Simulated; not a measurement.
# I(V) of Mg(0001) / 4.25 Å vacuum / Mg(0001), part 2 of 2

Aim: the current through Mg(0001) / 4.25 Å vacuum / Mg(0001) against voltage, with the density solved under bias.

unnamed code; plane-wave DFT, PBE, PAW files; density and current solved under bias between two reservoirs (Landauer), atoms on ideal sites.

So far. Step 2 (Current against voltage): The biased cycles converged, and the potential of a lead differs from one period to the next by at most 295 meV, more than the few hundredths of an eV wanted.

## 4. The same junction, with changed settings: output.current_voltage.de = 0.02

The run is repeated with changed settings as a check of sensitivity.

This step: plane-wave DFT, PBE, PAW files; density and current solved under bias between two reservoirs (Landauer), atoms on ideal sites; changed: output.current_voltage.de = 0.02.

The input, input.yaml:

```yaml
crystal:
  lattice:
    - [3.20927, 0.0, 0.0]
    - [-1.604635, 2.7793093476, 0.0]
    - [0.0, 0.0, 65.14297]
  atoms:
    - { symbol: Mg, position: [0.3333333333, 0.6666666667, 0.1074559542] }
    - { symbol: Mg, position: [0.6666666667, 0.3333333333, 0.1474474529] }
    - { symbol: Mg, position: [0.3333333333, 0.6666666667, 0.1874389516] }
    - { symbol: Mg, position: [0.6666666667, 0.3333333333, 0.2274304503] }
    - { symbol: Mg, position: [0.3333333333, 0.6666666667, 0.267421949] }
    - { symbol: Mg, position: [0.6666666667, 0.3333333333, 0.3074134477] }
    - { symbol: Mg, position: [0.3333333333, 0.6666666667, 0.3474049464] }
    - { symbol: Mg, position: [0.6666666667, 0.3333333333, 0.3873964451] }
    - { symbol: Mg, position: [0.3333333333, 0.6666666667, 0.4273879438] }
    - { symbol: Mg, position: [0.6666666667, 0.3333333333, 0.4673794425] }
    - { symbol: Mg, position: [0.6666666667, 0.3333333333, 0.5326205575] }
    - { symbol: Mg, position: [0.3333333333, 0.6666666667, 0.5726120562] }
    - { symbol: Mg, position: [0.6666666667, 0.3333333333, 0.6126035549] }
    - { symbol: Mg, position: [0.3333333333, 0.6666666667, 0.6525950536] }
    - { symbol: Mg, position: [0.6666666667, 0.3333333333, 0.6925865523] }
    - { symbol: Mg, position: [0.3333333333, 0.6666666667, 0.732578051] }
    - { symbol: Mg, position: [0.6666666667, 0.3333333333, 0.7725695497] }
    - { symbol: Mg, position: [0.3333333333, 0.6666666667, 0.8125610484] }
    - { symbol: Mg, position: [0.6666666667, 0.3333333333, 0.8525525471] }
    - { symbol: Mg, position: [0.3333333333, 0.6666666667, 0.8925440458] }
kpoints:
  mp_grid: { grid: [7, 7, 1] }
hamiltonian:
  xc: pbe
scf:
  occupations: { method: fermi_dirac, width: 0.1 }
  max_iter: 80
output:
  current_voltage:
    leads: [[4, 6], [14, 16]]
    bias: [0.3, 0.6, 1.0, 1.5, 2.0, 2.5, 3.0]
    kmesh: [16, 16]
    de: 0.02
    electrode_ends: [9, 10]
  write_potential: true
  write_density: true
  volumetric_format: npy
```

Started as:

```sh
dft run input.yaml --threads 8 --pin off --max-ram 14336MiB --backend cpu --events-out ev --progress --plain --runs-dir out
```

Numbers of over 12 decimals in the logs are rounded to 6 here.

The program printed:

```text
[...]
Crystal: 20 atoms, lattice volume = 581.046 Å³
Basis set: ecut = 420 eV, 11545 PW (Γ)
Bands: 120, of which v1, the nominal top of the filled ones, is band 100 counted from 1 (99 counted from 0)
Symmetry: 12 space group operations
[...]
k-points: 8 of 49 (time reversal used)
[...]
SCF iter   1: F=—  HF=-38475.204187 eV  |F-HF|=—  |Δ(HF+E_count)|=         —  Δρ=1.05e-3  dr2=1.11e0  ethr=1.77e-3  ⟨swp⟩=10.8  Hψ=4359  notcnv=0  defer=22
[...]
SCF iter   6: F=-38475.195384 eV  HF=-38475.195384 eV  |F-HF|=1.61e-8  |Δ(HF+E_count)|=   1.63e-8  Δρ=1.72e-6  dr2=2.47e-8  ethr=5.00e-11  ⟨swp⟩=14.1  Hψ=3336  notcnv=0
SCF 1 converged in 6 iterations: F = -38475.195384 eV  dr2 = 2.47e-8
[...]
bias +0 V, iteration  1: dr2 1.65e-2 eV, mean Fermi level 3.8006 eV
bias +0 V, iteration  2: dr2 2.43e-4 eV, mean Fermi level 3.8049 eV
bias +0 V, iteration  3: dr2 1.24e-5 eV, mean Fermi level 3.8056 eV
bias +0 V, iteration  4: dr2 5.09e-7 eV, mean Fermi level 3.8058 eV
bias +0 V, iteration  5: dr2 1.20e-8 eV, mean Fermi level 3.8059 eV
bias +0.3 V, iteration  1: dr2 1.86e1 eV, mean Fermi level 3.7967 eV
bias +0.3 V, iteration  2: dr2 7.21e-1 eV, mean Fermi level 3.8085 eV
bias +0.3 V, iteration  3: dr2 2.92e-3 eV, mean Fermi level 3.8087 eV
bias +0.3 V, iteration  4: dr2 4.04e-5 eV, mean Fermi level 3.8092 eV
bias +0.3 V, iteration  5: dr2 1.10e-6 eV, mean Fermi level 3.8092 eV
bias +0.3 V, iteration  6: dr2 1.76e-7 eV, mean Fermi level 3.8092 eV
bias +0.3 V, iteration  7: dr2 8.21e-9 eV, mean Fermi level 3.8092 eV
bias +0.6 V, iteration  1: dr2 1.81e-2 eV, mean Fermi level 3.8092 eV
bias +0.6 V, iteration  2: dr2 4.66e-4 eV, mean Fermi level 3.8085 eV
bias +0.6 V, iteration  3: dr2 4.44e-5 eV, mean Fermi level 3.8080 eV
bias +0.6 V, iteration  4: dr2 1.50e-5 eV, mean Fermi level 3.8078 eV
bias +0.6 V, iteration  5: dr2 7.16e-7 eV, mean Fermi level 3.8078 eV
bias +0.6 V, iteration  6: dr2 2.70e-8 eV, mean Fermi level 3.8077 eV
bias +1 V, iteration  1: dr2 1.01e-2 eV, mean Fermi level 3.8044 eV
bias +1 V, iteration  2: dr2 5.18e-4 eV, mean Fermi level 3.8028 eV
bias +1 V, iteration  3: dr2 1.67e-4 eV, mean Fermi level 3.8022 eV
bias +1 V, iteration  4: dr2 1.03e-5 eV, mean Fermi level 3.8020 eV
bias +1 V, iteration  5: dr2 3.05e-6 eV, mean Fermi level 3.8020 eV
bias +1 V, iteration  6: dr2 1.14e-7 eV, mean Fermi level 3.8020 eV
bias +1 V, iteration  7: dr2 5.03e-8 eV, mean Fermi level 3.8020 eV
bias +1.5 V, iteration  1: dr2 2.61e-1 eV, mean Fermi level 3.7908 eV
bias +1.5 V, iteration  2: dr2 1.16e-2 eV, mean Fermi level 3.7898 eV
bias +1.5 V, iteration  3: dr2 2.59e-3 eV, mean Fermi level 3.7903 eV
bias +1.5 V, iteration  4: dr2 3.92e-5 eV, mean Fermi level 3.7901 eV
bias +1.5 V, iteration  5: dr2 3.31e-6 eV, mean Fermi level 3.7901 eV
bias +1.5 V, iteration  6: dr2 2.79e-6 eV, mean Fermi level 3.7901 eV
bias +1.5 V, iteration  7: dr2 2.83e-7 eV, mean Fermi level 3.7901 eV
bias +1.5 V, iteration  8: dr2 8.22e-9 eV, mean Fermi level 3.7901 eV
bias +2 V, iteration  1: dr2 5.45e-1 eV, mean Fermi level 3.7714 eV
bias +2 V, iteration  2: dr2 1.00e-2 eV, mean Fermi level 3.7694 eV
bias +2 V, iteration  3: dr2 2.80e-3 eV, mean Fermi level 3.7701 eV
bias +2 V, iteration  4: dr2 1.79e-5 eV, mean Fermi level 3.7698 eV
bias +2 V, iteration  5: dr2 7.26e-6 eV, mean Fermi level 3.7698 eV
bias +2 V, iteration  6: dr2 3.42e-7 eV, mean Fermi level 3.7698 eV
bias +2 V, iteration  7: dr2 2.96e-8 eV, mean Fermi level 3.7698 eV
[...]
bias +2.5 V, iteration  5: dr2 4.92e-6 eV, mean Fermi level 3.7623 eV
bias +2.5 V, iteration  6: dr2 1.90e-7 eV, mean Fermi level 3.7622 eV
bias +2.5 V, iteration  7: dr2 4.94e-9 eV, mean Fermi level 3.7622 eV
bias +3 V, iteration  1: dr2 6.07e-1 eV, mean Fermi level 3.7603 eV
bias +3 V, iteration  2: dr2 4.86e-2 eV, mean Fermi level 3.7636 eV
bias +3 V, iteration  3: dr2 1.77e-2 eV, mean Fermi level 3.7610 eV
bias +3 V, iteration  4: dr2 2.87e-3 eV, mean Fermi level 3.7623 eV
bias +3 V, iteration  5: dr2 3.96e-4 eV, mean Fermi level 3.7620 eV
bias +3 V, iteration  6: dr2 3.73e-5 eV, mean Fermi level 3.7618 eV
bias +3 V, iteration  7: dr2 3.90e-6 eV, mean Fermi level 3.7617 eV
bias +3 V, iteration  8: dr2 6.49e-7 eV, mean Fermi level 3.7617 eV
bias +3 V, iteration  9: dr2 2.20e-8 eV, mean Fermi level 3.7617 eV
transmission: 108 of 1080 steps passed
transmission: 216 of 1080 steps passed
[...]
transmission: 1140 of 1140 steps passed
[...]
SCF converged after 6 iterations
Free energy (F): -38475.195384 eV
[...]
Internal energy: -38474.905430 eV  (E = F + TS)
E sigma→0 (E₀):  -38475.050407 eV
Entropy (-TS):   -0.289954 eV (-14.498 meV/atom)
Fermi energy:    3.799991 eV
[...]
--- Band table (eV; the first three rows and the last of 8) ---
  k-point 0: bands = [... 96 lower, 0.6805, 0.8539, 1.5375, 1.8152, 2.2620, 2.5766, 3.4042, 3.7086, ... 16 higher]
  k-point 1: bands = [... 96 lower, 1.0652, 1.2375, 1.9195, 2.1992, 2.6310, 2.9466, 3.7773, 4.0780, ... 16 higher]
  k-point 2: bands = [... 96 lower, 2.2041, 2.3717, 3.0446, 3.3196, 3.7348, 4.0441, 4.8276, 5.1156, ... 16 higher]
  k-point 7: bands = [... 96 lower, 4.1110, 4.1406, 4.1413, 4.1638, 4.1693, 4.2078, 4.2835, 4.2891, ... 16 higher]
--- Current–voltage curve ---
[...]
electrodes : end at 30.45 and 34.70 Å
  density    : 169 bands, filled at a thermal energy of 1.000e-1 eV; current at 300 K
[...]
At 0 V the conductance is 2.5446e-5 S, 2.8529e14 S/m².
```

It took 9.8 min on 8 threads of Arm Neoverse V1, shared host; peak memory 3.5 GiB.

This step gave:

```
conductance at 0 V per cell : 0.3284 G₀
```

Cell area 8.920 Å². Current through one cell, I against bias:

| bias (V) | current through one cell, I (μA) |
| --- | --- |
| 0.00 | 0 |
| 0.30 | 6.61 |
| 0.60 | 10.9 |
| 1.00 | 18.3 |
| 1.50 | 29.9 |
| 2.00 | 42.5 |
| 2.50 | 56.3 |
| 3.00 | 70.4 |

Curves for up to five of the biases; the window between the two Fermi levels is ±V/2. Table of transmission per spin, zone mean by energy, zero at the mean Fermi level; read off at these points:

| energy (eV) | 0 V | 0.6 V | 1.5 V | 2 V | 3 V |
| --- | --- | --- | --- | --- | --- |
| -1.60 | - | - | - | - | 0.160 |
| -1.40 | - | - | - | - | 0.175 |
| -1.20 | - | - | - | 0.187 | 0.182 |
| -1.00 | - | - | 0.200 | 0.211 | 0.215 |
| -0.80 | - | - | 0.187 | 0.206 | 0.247 |
| -0.60 | - | - | 0.191 | 0.205 | 0.270 |
| -0.40 | - | 0.195 | 0.211 | 0.211 | 0.280 |
| -0.20 | 0.284 | 0.213 | 0.202 | 0.222 | 0.310 |
| 0.00 | 0.326 | 0.237 | 0.182 | 0.245 | 0.316 |
| 0.08 | 0.361 | 0.244 | 0.243 | 0.282 | 0.327 |
| 0.20 | 0.367 | 0.228 | 0.297 | 0.283 | 0.352 |
| 0.40 | - | 0.335 | 0.298 | 0.364 | 0.330 |
| 0.60 | - | - | 0.372 | 0.358 | 0.312 |
| 0.76 | - | - | 0.441 | 0.390 | 0.299 |
| 0.80 | - | - | 0.391 | 0.416 | 0.347 |
| 0.86 | - | - | 0.387 | 0.443 | 0.381 |
| 1.00 | - | - | 0.372 | 0.378 | 0.389 |
| 1.20 | - | - | - | 0.383 | 0.432 |
| 1.40 | - | - | - | - | 0.413 |
| 1.60 | - | - | - | - | 0.411 |

Open channels of the leads at 0 V, zone mean against energy, zero at the Fermi level:

| energy (eV) | channels left | channels right |
| --- | --- | --- |
| -0.260 | 0.824 | 0.824 |
| -0.240 | 0.848 | 0.848 |
| -0.220 | 0.871 | 0.871 |
| -0.180 | 0.895 | 0.895 |
| -0.160 | 0.941 | 0.941 |
| -0.140 | 0.941 | 0.941 |
| -0.120 | 0.941 | 0.941 |
| -0.080 | 0.941 | 0.941 |
| -0.060 | 0.941 | 0.941 |
| -0.040 | 0.941 | 0.941 |
| -0.020 | 1.04 | 1.04 |
| 0.000 | 0.918 | 0.918 |
| 0.020 | 1.01 | 1.01 |
| 0.040 | 1.06 | 1.06 |
| 0.060 | 1.06 | 1.06 |
| 0.080 | 1.06 | 1.06 |
| 0.120 | 0.965 | 0.965 |
| 0.140 | 0.941 | 0.941 |
| 0.160 | 0.988 | 0.988 |
| 0.180 | 1.08 | 1.08 |
| 0.220 | 1.01 | 1.01 |
| 0.240 | 1.01 | 1.01 |
| 0.260 | 1.01 | 1.01 |

Table of Hartree potential energy less that at 0 V, planar mean by z:

| z (Å) | 0.3 V (eV) | 0.6 V (eV) | 1 V (eV) | 1.5 V (eV) | 2 V (eV) | 2.5 V (eV) | 3 V (eV) |
| --- | --- | --- | --- | --- | --- | --- | --- |
| 0.0 | -0.00768 | -0.00654 | 0.00479 | 0.00137 | -0.0100 | -0.00762 | 0.00206 |
| 2.5 | 0.0659 | 0.138 | 0.248 | 0.363 | 0.476 | 0.598 | 0.727 |
| 5.0 | 0.134 | 0.269 | 0.463 | 0.684 | 0.906 | 1.13 | 1.37 |
| 7.5 | 0.152 | 0.300 | 0.496 | 0.730 | 0.955 | 1.19 | 1.44 |
| 10.0 | 0.145 | 0.288 | 0.479 | 0.708 | 0.932 | 1.17 | 1.41 |
| 12.5 | 0.138 | 0.275 | 0.457 | 0.675 | 0.884 | 1.11 | 1.34 |
| 15.0 | 0.128 | 0.257 | 0.429 | 0.634 | 0.828 | 1.04 | 1.26 |
| 17.5 | 0.124 | 0.248 | 0.418 | 0.619 | 0.808 | 1.01 | 1.24 |
| 20.0 | 0.115 | 0.234 | 0.393 | 0.573 | 0.735 | 0.917 | 1.12 |
| 22.5 | 0.118 | 0.240 | 0.401 | 0.588 | 0.765 | 0.964 | 1.18 |
| 25.0 | 0.104 | 0.216 | 0.357 | 0.522 | 0.697 | 0.895 | 1.10 |
| 27.5 | 0.0996 | 0.205 | 0.342 | 0.513 | 0.688 | 0.880 | 1.08 |
| 30.0 | 0.0997 | 0.206 | 0.342 | 0.506 | 0.665 | 0.827 | 1.00 |
| 32.5 | 0.00331 | 0.00771 | 0.0262 | 0.0753 | 0.102 | 0.0692 | 0.0743 |
| 35.0 | -0.1000 | -0.204 | -0.347 | -0.511 | -0.651 | -0.824 | -1.04 |
| 37.5 | -0.0911 | -0.179 | -0.307 | -0.447 | -0.560 | -0.718 | -0.921 |
| 40.0 | -0.0951 | -0.195 | -0.338 | -0.483 | -0.599 | -0.764 | -0.971 |
| 42.5 | -0.106 | -0.218 | -0.366 | -0.507 | -0.610 | -0.758 | -0.952 |
| 45.0 | -0.108 | -0.227 | -0.382 | -0.542 | -0.675 | -0.843 | -1.04 |
| 47.5 | -0.119 | -0.245 | -0.407 | -0.598 | -0.780 | -0.974 | -1.18 |
| 50.0 | -0.128 | -0.264 | -0.444 | -0.672 | -0.898 | -1.12 | -1.34 |
| 52.5 | -0.138 | -0.281 | -0.472 | -0.718 | -0.971 | -1.21 | -1.44 |
| 55.0 | -0.145 | -0.293 | -0.493 | -0.755 | -1.03 | -1.28 | -1.52 |
| 57.5 | -0.153 | -0.307 | -0.518 | -0.788 | -1.06 | -1.32 | -1.57 |
| 60.0 | -0.148 | -0.289 | -0.481 | -0.720 | -0.977 | -1.21 | -1.44 |
| 62.5 | -0.0852 | -0.160 | -0.254 | -0.382 | -0.525 | -0.648 | -0.765 |

The conductance at 0 V is unchanged within 0.05 %.

## 5. Summary of results

| Property | Result |
| --- | --- |
| conductance at 0 V | 2.9e14 S/m² |
| current density at 0.3 V | 7.41e13 A/m² |
| current density at 0.6 V | 1.23e14 A/m² |
| current density at 1 V | 2.06e14 A/m² |
| current density at 1.5 V | 3.35e14 A/m² |
| current density at 2 V | 4.76e14 A/m² |
| current density at 2.5 V | 6.31e14 A/m² |
| current density at 3 V | 7.90e14 A/m² |
| voltage drop at 3 V | 2.12 V |

What this shows: The junction passes 7.9e14 A/m² at 3 V and has a conductance of 2.9e14 S/m² at 0 V. With 0.33 G0 per surface cell the junction lies between tunnelling and contact. 70.6 % of the bias falls between the cuts in the two leads at 3 V, the rest at the reservoirs. I/V changes by a factor of 1.1 from 0.3 to 3 V: the curve is uneven, with I/V off by more between them. I/V reads 1, 0.83, 0.83, 0.90, 0.96, 1.0 and 1.1 of its value at 0.3 V along the sweep, and the conductance at 0 V is 1.2 of it. At such a bias the atoms are still frozen at their places and the functional is that of the ground state; both are approximations. The leads' potential fails to repeat by up to 295 meV, more than the few hundredths of an eV wanted. On every other k-point the current differs by up to 9.0 % (at 0.3 V), a sign, though no proof, that the mesh serves.

[Logs are printed without paths, hosts, clocks, repeated set-up lines and the standing remarks that a program may print on its own settings, such as how far it seeks lower states.]

[Hosts, paths, dates, database ids (printed as entryN), source tags and the programs' standing remarks are cut or masked in the printed files.]
